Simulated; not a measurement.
## Simulated STM of Ni(100)-(3x1)-Br, hollow site

Aim: Tersoff-Hamann images and vacuum spectra of Ni(100)-(3x1)-Br, hollow site.

Program: an electronic-structure code. Level of theory: plane-wave DFT, PBEsol, built-in PAW, in the first sound run; inputs show where later runs differ. Results are calculated unless marked as measured.

Most raw output is cut from this account.

### Step 1. Starting point

The cell holds 13 atoms: 12 Ni and 1 Br. Its edges and angles: a = 7.467 Å, b = 2.489 Å, c = 24.039 Å, α = 90.0°, β = 90.0°, γ = 90.0°. Vacuum lies along c.

As a file:

```cif
data_structure
_symmetry_space_group_name_H-M 'P 1'
_symmetry_Int_Tables_number 1
_cell_length_a 7.4670
_cell_length_b 2.4890
_cell_length_c 24.0390
_cell_angle_alpha 90.000
_cell_angle_beta 90.000
_cell_angle_gamma 90.000
_cell_volume 446.78
loop_
_atom_site_label
_atom_site_type_symbol
_atom_site_fract_x
_atom_site_fract_y
_atom_site_fract_z
_atom_site_occupancy
Ni1 Ni 0.16667 0.50000 0.35359 1
Ni2 Ni 0.50000 0.50000 0.35359 1
Ni3 Ni 0.83333 0.50000 0.35359 1
Ni4 Ni 0.00000 0.00000 0.42681 1
Ni5 Ni 0.33333 0.00000 0.42681 1
Ni6 Ni 0.66667 0.00000 0.42681 1
Ni7 Ni 0.16667 0.50000 0.50002 1
Ni8 Ni 0.50000 0.50000 0.50002 1
Ni9 Ni 0.83333 0.50000 0.50002 1
Ni10 Ni 0.00000 0.00000 0.57323 1
Ni11 Ni 0.33333 0.00000 0.57323 1
Ni12 Ni 0.66667 0.00000 0.57323 1
Br13 Br 0.16667 0.50000 0.64641 1
```

### Step 2. Relaxing the slab

The structure is relaxed first, because levels and dipoles at a surface follow the positions of the outer atoms.

Input file input.yaml:

```yaml
crystal:
  lattice:
    - [7.4670476093, 0.0, 0.0]
    - [0.0, 2.4890158698, 0.0]
    - [0.0, 0.0, 24.0390179078]
  atoms:
    - { symbol: Ni, position: [0.16666667, 0.5, 0.3535918161], spin: 0.7 }
    - { symbol: Ni, position: [0.5, 0.5, 0.3535918161], spin: 0.7 }
    - { symbol: Ni, position: [0.83333333, 0.5, 0.3535918161], spin: 0.7 }
    - { symbol: Ni, position: [0.0, 0.0, 0.4268061216], spin: 0.7 }
    - { symbol: Ni, position: [0.33333333, 0.0, 0.4268061216], spin: 0.7 }
    - { symbol: Ni, position: [0.66666667, 0.0, 0.4268061216], spin: 0.7 }
    - { symbol: Ni, position: [0.16666667, 0.5, 0.500020427], spin: 0.7 }
    - { symbol: Ni, position: [0.5, 0.5, 0.500020427], spin: 0.7 }
    - { symbol: Ni, position: [0.83333333, 0.5, 0.500020427], spin: 0.7 }
    - { symbol: Ni, position: [0.0, 0.0, 0.5732347325], spin: 0.7 }
    - { symbol: Ni, position: [0.33333333, 0.0, 0.5732347325], spin: 0.7 }
    - { symbol: Ni, position: [0.66666667, 0.0, 0.5732347325], spin: 0.7 }
    - { symbol: Br, position: [0.1666666667, 0.5, 0.6464081839] }
magnetization:
  spin_polarized: true
kpoints:
  mp_grid: { grid: [4, 11, 1] }
hamiltonian:
  xc: pbesol
scf:
  occupations: { method: fermi_dirac, width: 0.1 }
  convergence: { dr2_threshold: 1.0e-08 }
efield:
  axis: 3
  dipole_correction: true
  ramp_position: 0.97
  ramp_width: 0.06
relax:
  f_tol: 0.015
  max_steps: 90
  constraints: [{ sites: [0, 1, 2, 3, 4, 5] }]
output:
  write_potential: true
  write_density: true
  volumetric_format: npy
```

Started as:

```sh
$ dft run input.yaml --threads 4 --pin off --max-ram 12288MiB --backend cpu --events-out ev --progress --plain --runs-dir out
```

Run time: 4.8 min. Hardware: 4 threads of Intel Xeon Platinum 8375C at 2.90GHz (Ice Lake), shared host; peak memory 2.5 GiB; 19 min of CPU time.

Step by step:

```tsv
step	energy less that of the first step (eV)	largest force component (eV/Å)
1	0.0000	0.7832
2	-0.0922	0.4943
3	-0.1545	0.1090
4	-0.1578	0.0363
5	-0.1584	0.0054
```

Forces are held to the 4 operations that the run works with; a distortion that breaks them can't arise in this run.

The atoms that moved most (Å):

```tsv
atom	dx	dy	dz	length
Ni12	0.000	0.000	-0.191	0.191
Ni11	0.042	0.000	-0.127	0.134
Ni10	-0.042	0.000	-0.127	0.134
Ni7	0.000	0.000	-0.059	0.059
Ni9	0.012	0.000	-0.050	0.051
Ni8	-0.012	0.000	-0.050	0.051
```

Numbers from this step:

```
energy at zero smearing        : -72390.4320 eV
total moment                   : 7.764 μB
work function, upper face      : 4.159 eV
work function, lower face      : 5.006 eV
dipole along the normal        : 0.08696 e·Å
step between the vacuum levels : -0.8467 eV
```

Site moment by atom:

```tsv
atom	site moment (μB)
Ni1	0.738
Ni2	0.751
Ni3	0.751
Ni4	0.677
Ni5	0.677
Ni6	0.657
Ni7	0.710
Ni8	0.671
Ni9	0.671
Ni10	0.565
Ni11	0.565
Ni12	0.727
Br13	0.024
```

The relaxation took 5 steps and lowered the energy by 0.16 eV; the largest force on the free atoms ends at 0.0054 eV/Å.

The work function of the upper face is 4.16 eV.

### Step 3. Images and spectra

This step: plane-wave DFT, PBEsol, built-in PAW; Tersoff-Hamann images.

In the Tersoff-Hamann model the current follows the density of the states between the Fermi level and the bias, at the tip's place. That density is a faint tail, so the mesh is dense, empty bands are added and converged tightly, and narrow windows give the spectrum.

Input file input.yaml:

```yaml
crystal:
  lattice:
    - [7.4670476093, 0.0, 0.0]
    - [0.0, 2.4890158698, 0.0]
    - [0.0, 0.0, 24.0390179078]
  atoms:
    - { symbol: Ni, position: [0.1666666667, 0.5, 0.3535918161], spin: 0.7 }
    - { symbol: Ni, position: [0.5000000017, 0.5, 0.3535918161], spin: 0.7 }
    - { symbol: Ni, position: [0.8333333317, 0.5, 0.3535918161], spin: 0.7 }
    - { symbol: Ni, position: [1.7e-09, 0.0, 0.4268061216], spin: 0.7 }
    - { symbol: Ni, position: [0.3333333317, 0.0, 0.4268061216], spin: 0.7 }
    - { symbol: Ni, position: [0.6666666667, 0.0, 0.4268061216], spin: 0.7 }
    - { symbol: Ni, position: [0.1666666667, 0.5, 0.4975651109], spin: 0.7 }
    - { symbol: Ni, position: [0.498329895, 0.5, 0.4979534614], spin: 0.7 }
    - { symbol: Ni, position: [0.8350034383, 0.5, 0.4979534614], spin: 0.7 }
    - { symbol: Ni, position: [-0.0056377323, 0.0, 0.5679366558], spin: 0.7 }
    - { symbol: Ni, position: [0.3389710656, 0.0, 0.5679366558], spin: 0.7 }
    - { symbol: Ni, position: [0.6666666667, 0.0, 0.5652963865], spin: 0.7 }
    - { symbol: Br, position: [0.1666666667, 0.5, 0.6465994411] }
magnetization:
  spin_polarized: true
kpoints:
  mp_grid: { grid: [8, 24, 1] }
hamiltonian:
  xc: pbesol
scf:
  occupations: { method: fermi_dirac, width: 0.05 }
  convergence: { dr2_threshold: 1.0e-09 }
  n_extra_bands: 26
efield:
  axis: 3
  dipole_correction: true
  ramp_position: 0.97
  ramp_width: 0.06
output:
  band_densities:
    - { e_range: [-0.3, 0] }
    - { e_range: [-1.0, 0] }
    - { e_range: [-2.0, 0] }
    - { e_range: [0, 0.3] }
    - { e_range: [0, 1.0] }
    - { e_range: [0, 2.0] }
    - { e_range: [-2.0, -1.8] }
    - { e_range: [-1.8, -1.6] }
    - { e_range: [-1.6, -1.4] }
    - { e_range: [-1.4, -1.2] }
    - { e_range: [-1.2, -1.0] }
    - { e_range: [-1.0, -0.8] }
    - { e_range: [-0.8, -0.6] }
    - { e_range: [-0.6, -0.4] }
    - { e_range: [-0.4, -0.2] }
    - { e_range: [-0.2, 0.0] }
    - { e_range: [0.0, 0.2] }
    - { e_range: [0.2, 0.4] }
    - { e_range: [0.4, 0.6] }
    - { e_range: [0.6, 0.8] }
    - { e_range: [0.8, 1.0] }
    - { e_range: [1.0, 1.2] }
    - { e_range: [1.2, 1.4] }
    - { e_range: [1.4, 1.6] }
    - { e_range: [1.6, 1.8] }
    - { e_range: [1.8, 2.0] }
  band_residual_tolerance: 0.0001
  dos: { projected: true, e_range: [-5, 4] }
  write_potential: true
  write_density: true
  volumetric_format: npy
```

Run time: 6.6 min. Hardware: 4 threads; peak memory 7.2 GiB.

This step gave:

- energy at zero smearing: -72390.4108 eV
- total moment: 7.928 μB
- work function, upper face: 4.147 eV
- work function, lower face: 5.016 eV
- dipole along the normal: 0.08922 e·Å
- decay constant at -0.3 V: 1.186 Å⁻¹
- decay constant at -1 V: 1.233 Å⁻¹
- decay constant at -2 V: 1.263 Å⁻¹
- decay constant at +0.3 V: 1.143 Å⁻¹
- decay constant at +1 V: 1.075 Å⁻¹
- decay constant at +2 V: 0.9455 Å⁻¹
- step between the vacuum levels: -0.8687 eV

Tip height over the top atom over a1 and a2. Constant current at the density 1.665e-04 e/Å^3, sample bias +1 V.

Ten even steps from '0' (1.56 Å) to '9' (2.97 Å):
```
7889998876421000000000245
7889998876421000000000245
7889999876431000000000246
7899999876531000000001246
7899999876531000000001246
7899999886531000000001246
7899999887531000000001346
7899999987531000000001356
7899999987531000000001356
7899999987531000000001356
7899999887531000000001346
7899999886531000000001246
7899999876531000000001246
7899999876531000000001246
7889999876431000000000246
7889998876421000000000245
7889998876421000000000245
7889998876421000000000245
```
Columns: a1 from 0 to 0.96; rows upwards: a2 from 0 to 0.944.

Tip height over the top atom over a1 and a2. Constant current at the density 4.273e-04 e/Å^3, sample bias +2 V.

Ten even steps from '0' (1.58 Å) to '9' (3.00 Å):
```
6789998876420000000000135
7889998876421000000000235
7889999876421000000000245
7899999876421000000000245
7899999876531000000000246
7899999876531000000001246
7899999886531000000001246
7899999886531000000001246
7899999986531000000001246
7899999886531000000001246
7899999886531000000001246
7899999876531000000001246
7899999876531000000000246
7899999876421000000000245
7889999876421000000000245
7889998876421000000000235
6789998876420000000000135
6789998875420000000000135
```
Columns: a1 from 0 to 0.96; rows upwards: a2 from 0 to 0.944.

Tip height over the top atom over a1 and a2. Constant current at the density 1.926e-04 e/Å^3, sample bias -2 V, tip polarisation 0.4 along the up spin.

Ten even steps from '0' (1.51 Å) to '9' (2.93 Å):
```
7889999876531000000001246
7899999876531000000001246
7899999876531000000001246
7899999876531000000001246
7899999886531000000001346
7899999887531000000001346
7899999987532000000001356
7899999987532000000001356
7899999987532000000001356
7899999987532000000001356
7899999987532000000001356
7899999887531000000001346
7899999886531000000001346
7899999876531000000001246
7899999876531000000001246
7899999876531000000001246
7889999876531000000001246
7889999876431000000001246
```
Columns: a1 from 0 to 0.96; rows upwards: a2 from 0 to 0.944.

Tip height over the top atom over a1 and a2. Constant current at the density 3.926e-06 e/Å^3, sample bias -2 V.

Values in Å, 12 rows by 16 columns, each cell a mean:
```
4.15 4.25 4.30 4.30 4.25 4.13 3.98 3.74 3.52 3.30 3.22 3.21 3.32 3.51 3.76 3.97
4.15 4.25 4.31 4.30 4.25 4.14 3.98 3.74 3.52 3.30 3.22 3.21 3.32 3.51 3.77 3.97
4.16 4.25 4.31 4.31 4.25 4.14 3.98 3.75 3.52 3.31 3.22 3.22 3.32 3.51 3.77 3.97
4.16 4.26 4.31 4.31 4.26 4.14 3.99 3.75 3.53 3.31 3.22 3.22 3.32 3.52 3.77 3.98
4.16 4.26 4.32 4.31 4.26 4.15 3.99 3.76 3.53 3.31 3.22 3.22 3.32 3.52 3.78 3.98
4.16 4.26 4.32 4.31 4.26 4.15 3.99 3.76 3.53 3.31 3.22 3.22 3.32 3.52 3.78 3.98
4.16 4.26 4.32 4.31 4.26 4.15 3.99 3.76 3.53 3.31 3.22 3.22 3.32 3.52 3.78 3.98
4.16 4.26 4.31 4.31 4.26 4.15 3.99 3.75 3.53 3.31 3.22 3.22 3.32 3.52 3.78 3.98
4.16 4.25 4.31 4.31 4.26 4.14 3.99 3.75 3.52 3.31 3.22 3.22 3.32 3.52 3.77 3.97
4.15 4.25 4.31 4.31 4.25 4.14 3.98 3.75 3.52 3.31 3.22 3.22 3.32 3.51 3.77 3.97
4.15 4.25 4.30 4.30 4.25 4.14 3.98 3.74 3.52 3.30 3.22 3.21 3.32 3.51 3.76 3.97
4.15 4.25 4.30 4.30 4.25 4.13 3.98 3.74 3.52 3.30 3.21 3.21 3.32 3.51 3.76 3.97
```
Columns: a1 from 0 to 0.96; rows upwards: a2 from 0 to 0.944.

Density over a1 and a2. Constant height 4 Å over the top atom, sample bias -2 V, tip polarisation 0.4 along the up spin.

Values in units of 1e-6 e/Å³, 12 rows by 16 columns, each cell a mean:
```
6.2 8.0 9.3 9.3 8.0 6.0 4.0 2.4 1.5 0.9 0.7 0.7 0.9 1.4 2.5 3.9
6.2 8.1 9.4 9.4 8.1 6.0 4.1 2.4 1.5 0.9 0.7 0.7 0.9 1.4 2.5 3.9
6.3 8.2 9.6 9.5 8.2 6.1 4.1 2.4 1.5 0.9 0.7 0.7 0.9 1.4 2.5 4.0
6.4 8.3 9.7 9.6 8.3 6.2 4.2 2.4 1.5 0.9 0.7 0.7 0.9 1.4 2.5 4.0
6.4 8.4 9.8 9.8 8.4 6.2 4.2 2.4 1.5 0.9 0.7 0.7 0.9 1.5 2.6 4.1
6.5 8.4 9.9 9.8 8.5 6.3 4.2 2.4 1.5 0.9 0.7 0.7 0.9 1.5 2.6 4.1
6.5 8.4 9.8 9.8 8.4 6.2 4.2 2.4 1.5 0.9 0.7 0.7 0.9 1.5 2.6 4.1
6.4 8.3 9.8 9.7 8.4 6.2 4.2 2.4 1.5 0.9 0.7 0.7 0.9 1.5 2.6 4.1
6.3 8.2 9.6 9.5 8.2 6.1 4.1 2.4 1.5 0.9 0.7 0.7 0.9 1.4 2.5 4.0
6.2 8.1 9.5 9.4 8.1 6.0 4.1 2.4 1.5 0.9 0.7 0.7 0.9 1.4 2.5 4.0
6.2 8.0 9.4 9.3 8.0 6.0 4.0 2.4 1.5 0.9 0.7 0.7 0.9 1.4 2.5 3.9
6.1 8.0 9.3 9.3 8.0 5.9 4.0 2.4 1.4 0.9 0.7 0.7 0.9 1.4 2.5 3.9
```
Columns: a1 from 0 to 0.96; rows upwards: a2 from 0 to 0.944.

Table of local density of states 4 A over the top atom by energy, zero at the Fermi level; values in e/(Å³ eV):

```tsv
energy (eV)	mean over the cell	over Br (atom 13)	over Ni (atom 10)
-1.90	3.6e-7	1.0e-6	4.5e-7
-1.70	8.4e-7	2.3e-6	1.1e-6
-1.50	8.0e-7	2.0e-6	1.1e-6
-1.30	8.3e-7	2.0e-6	1.1e-6
-1.10	1.6e-6	3.9e-6	2.1e-6
-0.90	1.6e-6	3.8e-6	2.2e-6
-0.70	2.7e-6	6.5e-6	3.6e-6
-0.50	3.7e-6	8.8e-6	4.9e-6
-0.30	3.1e-6	7.2e-6	4.1e-6
-0.10	4.2e-6	9.2e-6	5.6e-6
0.10	4.9e-6	1.2e-5	6.5e-6
0.30	7.1e-6	1.6e-5	9.6e-6
0.50	5.4e-6	1.2e-5	7.2e-6
0.70	7.7e-6	1.6e-5	1.0e-5
0.90	8.0e-6	1.5e-5	9.9e-6
1.10	9.0e-6	1.8e-5	1.1e-5
1.30	1.6e-5	3.3e-5	2.1e-5
1.50	1.8e-5	3.8e-5	2.3e-5
1.70	2.7e-5	5.5e-5	3.5e-5
1.90	2.0e-5	4.0e-5	2.6e-5
```

The spin polarisation of the vacuum states at 4 A by energy, zero at the Fermi level:

```tsv
energy (eV)	mean over the cell	over Br (atom 13)	over Ni (atom 10)
-1.90	-0.0923	-0.219	-0.0508
-1.70	0.102	0.0633	0.146
-1.50	-0.0561	-0.0243	-0.0387
-1.30	0.654	0.749	0.657
-1.10	0.166	0.117	0.190
-0.90	0.204	0.164	0.194
-0.70	0.320	0.297	0.301
-0.50	0.376	0.422	0.370
-0.30	0.129	0.177	0.138
-0.10	-0.104	-0.0183	-0.0949
0.10	-0.221	-0.204	-0.184
0.30	-0.0711	-0.0922	-0.0779
0.50	-0.201	-0.160	-0.215
0.70	-0.210	-0.264	-0.225
0.90	-0.0232	-0.0514	-0.0484
1.10	-0.243	-0.212	-0.244
1.30	0.175	0.214	0.189
1.50	0.166	0.137	0.160
1.70	-0.243	-0.226	-0.240
1.90	0.0338	0.0272	0.0374
```

States from -1 to 0 eV. The planar mean of the window's density by height over the top atom:

```tsv
height over the top atom (Å)	planar mean of the window's density (e/Å³)
1.50	0.00159
1.75	8.5e-4
2.00	4.5e-4
2.25	2.4e-4
2.50	1.3e-4
2.75	6.8e-5
3.00	3.6e-5
3.25	2.0e-5
3.50	1.1e-5
3.75	5.6e-6
4.00	3.0e-6
4.25	1.6e-6
4.50	8.9e-7
4.75	4.8e-7
5.00	2.6e-7
5.25	1.4e-7
5.50	7.9e-8
5.75	4.4e-8
6.00	2.4e-8
6.25	1.3e-8
6.50	7.4e-9
6.75	4.2e-9
```

Projected DOS per atom over height of the atomic layer and energy from the Fermi level. Layers: Ni3 Ni3 Ni3 Ni3 Br from below.

Ten even steps from '0' (0.03 states/eV) to '9' (3.84 states/eV), each cell a mean:
```
00000
00000
00000
00000
00000
00000
00000
00000
11110
54440
63350
98790
95480
76670
64460
56650
34430
34430
24531
14421
02212
01102
```
Columns: height of the atomic layer (Å) from 8.5 to 15.5 (not evenly spaced); rows upwards: energy from the Fermi level (eV) from -4.97 to 3.92.

Spin density in the ca plane at fractional y = 0.500, with atoms of Ni and Br within 0.2 Å of it.

Ten even steps from '0' (0.0 e/Å³) to '9' (2.2 e/Å³), each cell a mean:
```
00000000000000000000000000000000000000000000
00000100000000010000000000000000000000000000
00002730000000471000000000000000000000000000
00002840000000471000000000000000000000000000
00000110000000110000000000000000000000000000
00000000000000000000000000000000000000000000
00000000000000000000000000000000000000000000
00000000000000000000000000000000000000000000
00000210000000110000000000000000000000000000
00002940000000582000000000000000000000000000
00001520000000351000000000000000000000000000
00000000000000000000000000000000000000000000
00000000000000000000000000000000000000000000
00000000000000000000000000000000000000000000
00000000000000000000000000000000000000000000
00001420000000341000000000000000000000000000
00002940000000592000000000000000000000000000
00001310000000231000000000000000000000000000
00000000000000000000000000000000000000000000
00000000000000000000000000000000000000000000
```
Columns run along c (16.0 Å, from fractional 0.27 to 0.94 of the cell), rows up along a (7.5 Å). Atoms in or near the plane, at fractional coordinates: Ni at (0.35, 0.17), Ni at (0.35, 0.50), Ni at (0.35, 0.83), Ni at (0.50, 0.17), Ni at (0.50, 0.50), Ni at (0.50, 0.84), Br at (0.65, 0.17).

(Continued in part 2 of 2.)

[Logs are printed without paths, hosts, clocks, repeated set-up lines and the standing remarks that a program may print on its own settings, such as how far it seeks lower states.]

[Hosts, paths, dates, database ids (printed as entryN), source tags and the programs' standing remarks are cut or masked in the printed files.]
